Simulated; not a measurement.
Consider WSe2 (layered bulk) (P6_3/mmc).

```cif
data_structure
_symmetry_space_group_name_H-M 'P 1'
_symmetry_Int_Tables_number 1
_cell_length_a 3.2307
_cell_length_b 3.2307
_cell_length_c 12.4137
_cell_angle_alpha 90.000
_cell_angle_beta 90.000
_cell_angle_gamma 120.000
_cell_volume 112.21
loop_
_atom_site_label
_atom_site_type_symbol
_atom_site_fract_x
_atom_site_fract_y
_atom_site_fract_z
_atom_site_occupancy
W1 W 0.33333 0.66667 0.25000 1
Se2 Se 0.66667 0.33333 0.38541 1
Se3 Se 0.66667 0.33333 0.11459 1
W4 W 0.66667 0.33333 0.75000 1
Se5 Se 0.33333 0.66667 0.88541 1
Se6 Se 0.33333 0.66667 0.61459 1
```

The structure was relaxed with PBEsol-D3(BJ). The runs that relaxed it are not among those shown. Spin-orbit coupling is left out unless a run names it.

Gaps computed with an electronic-structure code without a self-energy: PBEsol 0.71 eV, PBEsol+SOC 0.64 eV and HSE06 1.17 eV.

Estimate the G0W0@PBEsol gap with 9×9×2 mesh, 468 empty bands, screening to 150 eV, PAW set soft_1 files.

About 1.01 eV: on its mesh the run moves the gap from 0.83 eV by +0.31 eV, and the mesh misses the edges by 0.12 eV. Among the scalar-relativistic levels given, HSE06 is nearest (+0.16 eV). Spin-orbit coupling is not in that value; its −0.07 eV at the PBEsol level would bring it to about 0.95 eV. Bands and cutoff are finite, so the gap is not at the basis limit. The miss can reach some tenths of an eV and take either sign; the mesh is an error of its own. The many-body steps are scalar-relativistic: spin-orbit coupling is not in them.

Measured cost of this study's runs, whether or not they are used above (WSe2, 6 atoms, cutoff 420 eV), all on 1 × NVIDIA H100 80GB HBM3 (shared by up to 6 runs) with 3 threads of AMD EPYC 7R13 (Zen 3), shared host:

| run | level | k-mesh | empty bands | screening cutoff | frequencies | wall time |
| --- | --- | --- | --- | --- | --- | --- |
| SCF and bands | PBEsol | 12×12×2 | – | – | – | 11 s |
| G0W0 | PBEsol | 9×9×2 | 468 | 150 eV | contour deformation | 2.2 min |
| SCF and bands | HSE06 | 6×6×2 | – | – | – | 34 s |
| SCF and bands | PBEsol, spin-orbit | 12×12×2 | – | – | – | 17 s |

[Paths, hosts, dates, memory and timing lines, banners, echoed tables and standing remarks are left out of the program output.]

[Logs are printed without paths, hosts, clocks, repeated set-up lines and the standing remarks that a program may print on its own settings, such as how far it seeks lower states.]

[Runs of the session that timed out or met a known fault of the program may be left out.]

[Cells called generated may have been cut or substituted from an entry of the Crystallography Open Database or the Materials Project.]

[Hosts, paths, dates, database ids (printed as entryN), source tags and the programs' standing remarks are cut or masked in the printed files.]
